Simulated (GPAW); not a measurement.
# Work function of VI3 monolayer at several levels, part 2 of 2

Wanted: work functions and dipole of VI3 monolayer, with the cost of each level.

GPAW 26.7.0; GPAW, PAW setups; layer in a repeated cell with vacuum, relaxation of atoms and in-plane cell (the session's first sound run).

So far, upper work function (eV): step 3 (plane waves, PBE) 5.32; step 4 (RPBE) 5.26.

### 5. OptPBE vdW: xc = "optPBE-vdW"

Level of this step: GPAW, PAW setups; slab in vacuum (GPAW).

The same geometry under optPBE-vdW, to see how far the functional moves the levels against the vacuum (the van der Waals functionals take revPBE setups).

Input file run.py:

```python
import json
import numpy as np
from ase import Atoms
from gpaw import GPAW, PW

slab = Atoms(
    ['I', 'I', 'I', 'V', 'V', 'I', 'I', 'I'],
    positions=[
        [4.49674, 0.00000, 8.00000],
        [-2.24837, 3.89429, 8.00000],
        [1.31880, 2.28421, 8.00000],
        [0.00000, 4.11901, 9.59201],
        [3.56717, 2.05950, 9.59201],
        [2.63759, 0.00000, 11.18403],
        [-1.31880, 2.28421, 11.18403],
        [2.24837, 3.89429, 11.18403]],
    cell=[[7.13433, 0.0, 0.0], [-3.56716, 6.17851, 0.0], [0.0, 0.0, 19.184]],
    pbc=[True, True, False],
    magmoms=[0.0, 0.0, 0.0, 1.0, 1.0, 0.0, 0.0, 0.0])

slab.calc = GPAW(mode=PW(400), xc='optPBE-vdW', kpts={'size': (6, 6, 1), 'gamma': True},
                 occupations={'name': 'fermi-dirac', 'width': 0.05}, nbands='160%',
                 convergence={'density': 1e-05}, maxiter=200,
                 poissonsolver={'dipolelayer': 'xy'},
                 symmetry={'tolerance': 1e-3}, txt='slab.txt')
result = {}
energy = slab.get_potential_energy()
fermi = slab.calc.get_fermi_level()
v = slab.calc.get_electrostatic_potential().mean((0, 1)) - fermi
n = slab.calc.get_pseudo_density().mean((0, 1))
L = slab.cell[2, 2]
z = np.arange(len(v)) * L / len(v)
low, high = slab.positions[:, 2].min(), slab.positions[:, 2].max()
below, above = np.interp([low - 5.8, high + 5.8], z, v)
slopes = [np.interp(x, z, np.gradient(v, z)) for x in (low - 5.8, high + 5.8)]
eps = np.array([[slab.calc.get_eigenvalues(k, s) for k in range(len(slab.calc.get_ibz_k_points()))]
                for s in range(slab.calc.get_number_of_spins())]) - fermi
top, bottom = eps[eps < 0].max(), eps[eps > 0].min()
dipole = slab.get_dipole_moment()[2]
print(f'energy {energy:.4f} eV, Fermi level {fermi:.4f} eV, dipole {dipole:.5f} e A')
print(f'potential 5.8 A off the faces, from the Fermi level: lower {below:.4f} eV, upper {above:.4f} eV')
print(f'slope of the potential there: lower {slopes[0]:.5f}, upper {slopes[1]:.5f} eV/A')
print(f'nearest levels on the mesh: {top:.4f} and {bottom:.4f} eV')
print('magnetic moment', round(slab.get_magnetic_moment(), 3))
result.update(energy=energy, fermi=fermi, dipole=dipole, below=below, above=above, slopes=slopes, edges=[top, bottom],
              z=z.tolist(), v=v.tolist(), n=n.tolist(), positions=slab.positions.tolist(),
              forces=slab.get_forces(apply_constraint=False).tolist(), moments=slab.get_magnetic_moments().tolist())
json.dump(result, open('result.json', 'w'))
```

Launch:

```
> OMP_NUM_THREADS=1 OPENBLAS_NUM_THREADS=1 python run.py
```

What it wrote:

```text
energy -136.3782 eV, Fermi level -2.5084 eV, dipole 0.00149 e A
potential 5.8 A off the faces, from the Fermi level: lower 5.5514 eV, upper 5.5474 eV
slope of the potential there: lower -0.00004, upper 0.00004 eV/A
nearest levels on the mesh: -0.0441 and 0.0314 eV
magnetic moment 4.0
```

Run time: 6.5 min. Hardware: 1 thread of Arm Neoverse V2, shared host; peak memory 1.2 GiB.

This step gave:

| Property | Result |
| --- | --- |
| dipole along the normal | 0.001491 e·Å |
| levels nearest the Fermi level on the mesh | -0.04408, 0.03144 eV from the Fermi level |
| upper work function | 5.547 eV |
| lower work function | 5.551 eV |
| site moments | -0.05791, -0.05791, -0.05791, 1.948, 1.948, -0.05791, -0.05791, -0.05791 μB |
| sum of the site moments | 3.549 μB |

Electrostatic potential energy of an electron (without an applied field's), less the Fermi level, planar mean against z:

z (Å), electrostatic potential energy of an electron (without an applied field's), less the Fermi level, planar mean (eV) and a bar from the least value:
```
      0.0        5.5 ##############################
      0.5        5.6 ##############################
      1.0        5.6 ##############################
      1.5        5.6 ##############################
      2.0        5.6 ##############################
      2.5        5.6 ##############################
      3.0        5.6 ##############################
      3.5        5.6 ##############################
      4.0        5.6 ##############################
      4.5        5.5 ##############################
      5.0        5.5 ##############################
      5.5        5.5 ##############################
      6.0        5.4 ##############################
      6.5        4.9 #############################
      7.0        2.7 ##########################
      7.5       -5.0 ##############
      8.0      -14.3 
      8.5       -6.1 ############
      9.0       -1.1 ####################
      9.5       -3.1 #################
     10.0       -1.6 ###################
     10.5       -3.0 #################
     11.0      -12.7 ##
     11.5       -9.6 #######
     12.0        0.7 #######################
     12.5        4.4 ############################
     13.0        5.3 ##############################
     13.5        5.5 ##############################
     14.0        5.5 ##############################
     14.5        5.5 ##############################
     15.0        5.5 ##############################
     15.5        5.5 ##############################
     16.0        5.5 ##############################
     16.5        5.5 ##############################
     17.0        5.5 ##############################
     17.5        5.5 ##############################
     18.0        5.5 ##############################
     18.5        5.5 ##############################
     19.0        5.5 ##############################
```

The upper face's work function is 5.547 eV, against 5.319 eV in the first plane-wave PBE run at this geometry.

### 6. Self-consistent run: xc = "LDA"

The same geometry under LDA, to see how far the functional moves the levels against the vacuum.

Edit run.py of step 5 so:

```diff
@@ -20,3 +20,3 @@
 
-slab.calc = GPAW(mode=PW(400), xc='optPBE-vdW', kpts={'size': (6, 6, 1), 'gamma': True},
+slab.calc = GPAW(mode=PW(400), xc='LDA', kpts={'size': (6, 6, 1), 'gamma': True},
                  occupations={'name': 'fermi-dirac', 'width': 0.05}, nbands='160%',
```

What it wrote:

```text
energy -33.7384 eV, Fermi level -2.4639 eV, dipole 0.00151 e A
potential 5.8 A off the faces, from the Fermi level: lower 5.4412 eV, upper 5.4372 eV
slope of the potential there: lower -0.00004, upper 0.00004 eV/A
nearest levels on the mesh: -0.0028 and 0.0161 eV
magnetic moment 4.0
```

Run time: 5.3 min. Hardware: 1 thread; peak memory 0.63 GiB.

Numbers from this step:

| Quantity | Value |
| --- | --- |
| dipole along the normal | 0.001508 e·Å |
| levels nearest the Fermi level on the mesh | -0.002767, 0.01609 eV from the Fermi level |
| upper work function | 5.437 eV |
| lower work function | 5.441 eV |
| site moments | -0.05070, -0.05070, -0.05070, 1.899, 1.899, -0.05070, -0.05070, -0.05070 μB |
| sum of the site moments | 3.493 μB |

The electrostatic potential energy of an electron (without an applied field's), less the Fermi level, planar mean by z:

| z (Å) | electrostatic potential energy of an electron (without an applied field's), less the Fermi level, planar mean (eV) |
| --- | --- |
| 0.0 | 5.44 |
| 0.5 | 5.44 |
| 1.0 | 5.44 |
| 1.5 | 5.44 |
| 2.0 | 5.44 |
| 2.5 | 5.44 |
| 3.0 | 5.44 |
| 3.5 | 5.44 |
| 4.0 | 5.44 |
| 4.5 | 5.44 |
| 5.0 | 5.43 |
| 5.5 | 5.41 |
| 6.0 | 5.30 |
| 6.5 | 4.80 |
| 7.0 | 2.66 |
| 7.5 | -4.98 |
| 8.0 | -14.3 |
| 8.5 | -5.95 |
| 9.0 | -0.978 |
| 9.5 | -2.99 |
| 10.0 | -1.46 |
| 10.5 | -2.88 |
| 11.0 | -12.6 |
| 11.5 | -9.50 |
| 12.0 | 0.765 |
| 12.5 | 4.33 |
| 13.0 | 5.19 |
| 13.5 | 5.38 |
| 14.0 | 5.42 |
| 14.5 | 5.43 |
| 15.0 | 5.44 |
| 15.5 | 5.44 |
| 16.0 | 5.44 |
| 16.5 | 5.44 |
| 17.0 | 5.44 |
| 17.5 | 5.44 |
| 18.0 | 5.44 |
| 18.5 | 5.44 |
| 19.0 | 5.44 |

The upper face's work function is 5.437 eV, against 5.319 eV in the first plane-wave PBE run at this geometry.

### 7. Self-consistent run: xc = "revPBE"

The same geometry under revPBE, to see how far the functional moves the levels against the vacuum.

Edit run.py of step 6 so:

```diff
@@ -20,3 +20,3 @@
 
-slab.calc = GPAW(mode=PW(400), xc='LDA', kpts={'size': (6, 6, 1), 'gamma': True},
+slab.calc = GPAW(mode=PW(400), xc='revPBE', kpts={'size': (6, 6, 1), 'gamma': True},
                  occupations={'name': 'fermi-dirac', 'width': 0.05}, nbands='160%',
```

What it wrote:

```text
energy -28.0865 eV, Fermi level -2.2665 eV, dipole 0.00149 e A
potential 5.8 A off the faces, from the Fermi level: lower 5.2580 eV, upper 5.2540 eV
slope of the potential there: lower -0.00004, upper 0.00004 eV/A
nearest levels on the mesh: -0.0421 and 0.0362 eV
magnetic moment 4.0
```

Wall time 6 min (1 thread); peak memory 0.68 GiB.

Numbers from this step:

* dipole along the normal: 0.001491 e·Å
* levels nearest the Fermi level on the mesh: -0.04206, 0.03622 eV from the Fermi level
* upper work function: 5.254 eV
* lower work function: 5.258 eV
* site moments: -0.06342, -0.06342, -0.06342, 1.956, 1.956, -0.06342, -0.06342, -0.06342 μB
* sum of the site moments: 3.532 μB

The upper face's work function is 5.254 eV, against 5.319 eV in the first plane-wave PBE run at this geometry.

### 8. Self-consistent run: xc = "vdW-DF2"

The same geometry under vdW-DF2, to see how far the functional moves the levels against the vacuum (the van der Waals functionals take revPBE setups).

Edit run.py of step 7 so:

```diff
@@ -20,3 +20,3 @@
 
-slab.calc = GPAW(mode=PW(400), xc='revPBE', kpts={'size': (6, 6, 1), 'gamma': True},
+slab.calc = GPAW(mode=PW(400), xc='vdW-DF2', kpts={'size': (6, 6, 1), 'gamma': True},
                  occupations={'name': 'fermi-dirac', 'width': 0.05}, nbands='160%',
```

What it wrote:

```text
energy -745.7709 eV, Fermi level -2.5960 eV, dipole 0.00149 e A
potential 5.8 A off the faces, from the Fermi level: lower 5.6926 eV, upper 5.6886 eV
slope of the potential there: lower -0.00007, upper 0.00007 eV/A
nearest levels on the mesh: -0.0704 and 0.0380 eV
magnetic moment 4.0
```

Wall time 6.5 min (1 thread); peak memory 1.2 GiB.

This step gave:

| Item | Value |
| --- | --- |
| levels nearest the Fermi level on the mesh | -0.07044, 0.03801 eV from the Fermi level |
| upper work function | 5.689 eV |
| lower work function | 5.693 eV |
| site moments | -0.04335, -0.04335, -0.04335, 1.907, 1.907, -0.04335, -0.04335, -0.04335 μB |
| sum of the site moments | 3.554 μB |

Table of electrostatic potential energy of an electron (without an applied field's), less the Fermi level, planar mean by z:

| z (Å) | electrostatic potential energy of an electron (without an applied field's), less the Fermi level, planar mean (eV) |
| --- | --- |
| 0.0 | 5.69 |
| 0.5 | 5.69 |
| 1.0 | 5.69 |
| 1.5 | 5.69 |
| 2.0 | 5.69 |
| 2.5 | 5.69 |
| 3.0 | 5.69 |
| 3.5 | 5.69 |
| 4.0 | 5.69 |
| 4.5 | 5.69 |
| 5.0 | 5.68 |
| 5.5 | 5.65 |
| 6.0 | 5.51 |
| 6.5 | 4.96 |
| 7.0 | 2.71 |
| 7.5 | -5.04 |
| 8.0 | -14.4 |
| 8.5 | -6.14 |
| 9.0 | -1.21 |
| 9.5 | -3.22 |
| 10.0 | -1.70 |
| 10.5 | -3.08 |
| 11.0 | -12.8 |
| 11.5 | -9.59 |
| 12.0 | 0.775 |
| 12.5 | 4.45 |
| 13.0 | 5.39 |
| 13.5 | 5.61 |
| 14.0 | 5.67 |
| 14.5 | 5.68 |
| 15.0 | 5.69 |
| 15.5 | 5.69 |
| 16.0 | 5.69 |
| 16.5 | 5.69 |
| 17.0 | 5.69 |
| 17.5 | 5.69 |
| 18.0 | 5.69 |
| 18.5 | 5.69 |
| 19.0 | 5.69 |

The upper face's work function is 5.689 eV, against 5.319 eV in the first plane-wave PBE run at this geometry.

### 9. Real-space grid: mode = "fd"

A real-space grid is a second complete basis, so it checks the plane-wave result.

Edit run.py of step 8 so:

```diff
@@ -3,3 +3,3 @@
 from ase import Atoms
-from gpaw import GPAW, PW
+from gpaw import GPAW
 
@@ -20,3 +20,3 @@
 
-slab.calc = GPAW(mode=PW(400), xc='vdW-DF2', kpts={'size': (6, 6, 1), 'gamma': True},
+slab.calc = GPAW(mode='fd', h=0.18, xc='PBE', kpts={'size': (6, 6, 1), 'gamma': True},
                  occupations={'name': 'fermi-dirac', 'width': 0.05}, nbands='160%',
```

What it wrote:

```text
energy -30.0148 eV, Fermi level -5.3227 eV, dipole 0.00099 e A
potential 5.8 A off the faces, from the Fermi level: lower 5.3247 eV, upper 5.3207 eV
slope of the potential there: lower -0.00001, upper 0.00001 eV/A
nearest levels on the mesh: -0.0329 and 0.0270 eV
magnetic moment 4.0
```

Wall time 17 min (1 thread); peak memory 2.8 GiB.

Numbers from this step:

```yaml
dipole_along_the_normal: 9.91e-4 e·Å
levels_nearest_the_fermi_level_on_the_mesh: -0.03286, 0.02703 eV from the Fermi level
upper_work_function: 5.321 eV
lower_work_function: 5.325 eV
site_moments: -0.05863, -0.05863, -0.05863, 1.938, 1.938, -0.05863, -0.05863, -0.05863 μB
sum_of_the_site_moments: 3.525 μB
```

The upper face's work function is 5.321 eV, against 5.319 eV in the first plane-wave PBE run at this geometry.

### 10. Atomic orbitals: mode = "lcao"

Atom-centred orbitals end a few angstrom from the surface, which tests how much the density's tail matters.

Edit run.py of step 9 so:

```diff
@@ -20,4 +20,4 @@
 
-slab.calc = GPAW(mode='fd', h=0.18, xc='PBE', kpts={'size': (6, 6, 1), 'gamma': True},
-                 occupations={'name': 'fermi-dirac', 'width': 0.05}, nbands='160%',
+slab.calc = GPAW(mode='lcao', basis='dzp', h=0.18, xc='PBE', kpts={'size': (6, 6, 1), 'gamma': True},
+                 occupations={'name': 'fermi-dirac', 'width': 0.05}, nbands='120%',
                  convergence={'density': 1e-05}, maxiter=200,
```

What it wrote:

```text
energy -27.9213 eV, Fermi level -4.9993 eV, dipole 0.00099 e A
potential 5.8 A off the faces, from the Fermi level: lower 5.0013 eV, upper 4.9973 eV
slope of the potential there: lower -0.00000, upper -0.00000 eV/A
nearest levels on the mesh: -0.0495 and 0.0280 eV
magnetic moment 4.0
```

The job ended after 89 s (1 thread; peak memory 0.75 GiB).

Numbers from this step:

```
levels nearest the Fermi level on the mesh : -0.04948, 0.02800 eV from the Fermi level
upper work function                        : 4.997 eV
lower work function                        : 5.001 eV
site moments                               : -0.06020, -0.06020, -0.06020, 1.969, 1.969, -0.06020, -0.06020, -0.06020 μB
sum of the site moments                    : 3.576 μB
```

Electrostatic potential energy of an electron (without an applied field's), less the Fermi level, planar mean against z:

z (Å), electrostatic potential energy of an electron (without an applied field's), less the Fermi level, planar mean (eV) and a bar from the least value:
```
      0.0        5.0 ##############################
      0.5        5.0 ##############################
      1.0        5.0 ##############################
      1.5        5.0 ##############################
      2.0        5.0 ##############################
      2.5        5.0 ##############################
      3.0        5.0 ##############################
      3.5        5.0 ##############################
      4.0        5.0 ##############################
      4.5        5.0 ##############################
      5.0        5.0 ##############################
      5.5        5.0 ##############################
      6.0        4.9 ##############################
      6.5        4.5 #############################
      7.0        2.4 ##########################
      7.5       -5.2 ##############
      8.0      -14.5 
      8.5       -6.3 #############
      9.0       -1.3 ####################
      9.5       -3.4 #################
     10.0       -1.8 ####################
     10.5       -3.2 #################
     11.0      -13.0 ##
     11.5       -9.8 #######
     12.0        0.5 #######################
     12.5        4.1 #############################
     13.0        4.8 ##############################
     13.5        5.0 ##############################
     14.0        5.0 ##############################
     14.5        5.0 ##############################
     15.0        5.0 ##############################
     15.5        5.0 ##############################
     16.0        5.0 ##############################
     16.5        5.0 ##############################
     17.0        5.0 ##############################
     17.5        5.0 ##############################
     18.0        5.0 ##############################
     18.5        5.0 ##############################
     19.0        5.0 ##############################
```

The upper face's work function is 4.997 eV, against 5.319 eV in the first plane-wave PBE run at this geometry.

### 11. All levels side by side

Times are for 1 thread of Arm Neoverse V2, shared host. Results by setting:

| no. | run | upper work function (eV) | lower work function (eV) | time | memory (GiB) |
| --- | --- | --- | --- | --- | --- |
| 1 | pw | 5.319 | 5.323 | 6 min | 0.67 |
| 2 | RPBE | 5.265 | 5.269 | 6 min | 0.67 |
| 3 | optPBE vdW | 5.547 | 5.551 | 6.5 min | 1.2 |
| 4 | LDA | 5.437 | 5.441 | 5.3 min | 0.63 |
| 5 | revPBE | 5.254 | 5.258 | 6 min | 0.68 |
| 6 | vdW DF2 | 5.689 | 5.693 | 6.5 min | 1.2 |
| 7 | fd | 5.321 | 5.325 | 17 min | 2.8 |
| 8 | lcao | 4.997 | 5.001 | 89 s | 0.75 |

### 12. Side by side

Results and costs are gathered.

This step: comparison of work functions, dipole and cost (GPAW 26.7.0).

Ladder, by row:

| step | code | work function, upper (eV) | work function, lower (eV) | dipole (e Å) | wall time (s) | peak memory (GiB) | threads |
| --- | --- | --- | --- | --- | --- | --- | --- |
| pw | GPAW | 5.319 | 5.323 | 0.001494 | 359.9 | 0.67 | 1 |
| RPBE | GPAW | 5.265 | 5.269 | 0.00149 | 360.6 | 0.67 | 1 |
| optPBE-vdW | GPAW | 5.547 | 5.551 | 0.001491 | 391.8 | 1.23 | 1 |
| LDA | GPAW | 5.437 | 5.441 | 0.001508 | 315.5 | 0.63 | 1 |
| revPBE | GPAW | 5.254 | 5.258 | 0.001491 | 360.1 | 0.68 | 1 |
| vdW-DF2 | GPAW | 5.689 | 5.693 | 0.001491 | 391.6 | 1.23 | 1 |
| fd | GPAW | 5.321 | 5.325 | 9.91e-4 | 1009 | 2.83 | 1 |
| lcao | GPAW | 4.997 | 5.001 | 9.91e-4 | 88.66 | 0.75 | 1 |

### 13. A changed run

One more run, with changed settings.

This step: GPAW, PAW setups; slab in vacuum (GPAW 26.7.0).

Edit run.py of step 10 so:

```diff
@@ -3,3 +3,3 @@
 from ase import Atoms
-from gpaw import GPAW
+from gpaw import GPAW, PW
 
@@ -20,5 +20,5 @@
 
-slab.calc = GPAW(mode='lcao', basis='dzp', h=0.18, xc='PBE', kpts={'size': (6, 6, 1), 'gamma': True},
-                 occupations={'name': 'fermi-dirac', 'width': 0.05}, nbands='120%',
-                 convergence={'density': 1e-05}, maxiter=200,
+slab.calc = GPAW(mode=PW(400), xc='PBE', kpts={'size': (6, 6, 1), 'gamma': True},
+                 occupations={'name': 'fermi-dirac', 'width': 0.05}, nbands='160%',
+                 convergence={'density': 1e-05}, maxiter=3,
                  poissonsolver={'dipolelayer': 'xy'},
```

What it wrote:

```text
gpaw.KohnShamConvergenceError
```

The job ended after 69 s (1 thread; peak memory 0.65 GiB).

No converged result was reached; the numbers in the log don't describe the system.

The fault put into the input: too few SCF iterations (maxiter = 3).

### 14. What came out

```json
{
 "work function, both faces": "5.32 eV",
 "dipole along the normal": "0.0015 e Å, near the numerical noise"
}
```

In words: With plane waves and PBE the work function is 5.32 eV on the upper face and 5.32 eV on the lower. Over the sound runs of the table the upper face's work function spans 4.997 (lcao) to 5.689 eV (vdW-DF2). Atomic orbitals miss the plane-wave value by -0.32 eV, since they describe the tail of the density in the vacuum poorly. The small printed dipole stands for a step of -6.1 meV from the lower to the upper face, and the probes find -4.0 meV; values this small are near the numerical noise of both. One magnetic start was tried; another order may lie lower. The layer's cell and atoms come from the relaxation; spin-orbit coupling and temperature are left out.

[Logs are printed without paths, hosts, clocks, repeated set-up lines and the standing remarks that a program may print on its own settings, such as how far it seeks lower states.]

[Hosts, paths, dates, database ids (printed as entryN), source tags and the programs' standing remarks are cut or masked in the printed files.]
